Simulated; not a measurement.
```
! title: Angle-resolved view of the (110) face of zinc-blende GaP (30-atom slab)
! method: DFT, PBEsol, plane-wave PAW, scalar-relativistic; PAW set soft_1
! program: unnamed code
! settings of one run: cutoff 420 eV, 8×6×1 k-mesh, Fermi-Dirac occupations, smearing width 0.02 eV, photon energies (21.2, 150, 1486.7, 8047.8) eV, gaussian fwhm 0.2 eV, lorentzian fwhm at zero 0.2 eV, lorentzian slope 0.08 eV per eV, sample temperature 77 K, light unpolarised, analyser angle 60 deg from the beam (unpolarised) or the polarisation (linear), emission gaussian fwhm 0.3 eV, emission angle 75 deg from the normal, DOS method Gaussian, spectral half width 0.08 eV, supercell matrix ([1, 0, 0], [0, 1, 0], [0, 0, 1]), primitive lattice ([3.854439, 0.0, 0.0], [0.0, 5.451, 0.0], [0.0, 0.0, 41.281073]) Å, paw, PAW set soft 1
! cost: 2 runs, 14 min in all on 4 threads of Arm Neoverse V1, shared host (the runs of this entry)
! notes: The program’s warnings: xc potential rough in thin density. At 1486.7 eV the valence spectrum has its highest listed peaks within 13 eV at 1.9 eV (mixed, P 3p leading), 6.2 eV (Ga 4s) and 10.1 eV (mixed, P 3s leading), and the deeper Ga 3d line at 14.5 eV is higher still (without the spin–orbit splitting that a measurement shows). The affinity uses the Kohn–Sham gap, which is too small, so the true affinity is lower and the true ionisation potential usually higher.
! ionisation potential: 5.30 eV
! electron affinity (Kohn–Sham): 4.32 eV
CELL_PARAMETERS angstrom
3.85444 0.00000 0.00000
0.00000 5.45100 0.00000
0.00000 0.00000 41.28107
ATOMIC_POSITIONS crystal
P 0.50000 0.27581 0.83095
Ga 0.00000 0.06934 0.81553
Ga 0.50000 0.49614 0.78145
P 0.00000 0.74564 0.77899
Ga 0.00000 0.00070 0.73230
P 0.50000 0.25178 0.73350
Ga 0.50000 0.49930 0.68676
P 0.00000 0.74904 0.68610
Ga 0.00000 0.00112 0.63975
P 0.50000 0.25034 0.63998
Ga 0.50000 0.50000 0.59337
P 0.00000 0.75000 0.59337
Ga 0.00000 0.00000 0.54669
P 0.50000 0.25000 0.54669
Ga 0.50000 0.50000 0.50000
P 0.00000 0.75000 0.50000
Ga 0.00000 0.00000 0.45331
P 0.50000 0.25000 0.45331
Ga 0.50000 0.50000 0.40663
P 0.00000 0.75000 0.40663
Ga 0.00000 0.00112 0.36025
P 0.50000 0.25034 0.36002
Ga 0.50000 0.49930 0.31324
P 0.00000 0.74904 0.31390
Ga 0.00000 0.00070 0.26770
P 0.50000 0.25178 0.26650
Ga 0.50000 0.49614 0.21855
P 0.00000 0.74564 0.22101
Ga 0.00000 0.06934 0.18447
P 0.50000 0.27581 0.16905
```

[Logs are printed without paths, hosts, clocks, repeated set-up lines and the standing remarks that a program may print on its own settings, such as how far it seeks lower states.]

[Hosts, paths, dates, database ids (printed as entryN), source tags and the programs' standing remarks are cut or masked in the printed files.]

[Maps of the electrostatic potential energy from the program leave out the sawtooth potential of an applied field or a dipole correction, so their vacuum need not be flat; work functions include it.]
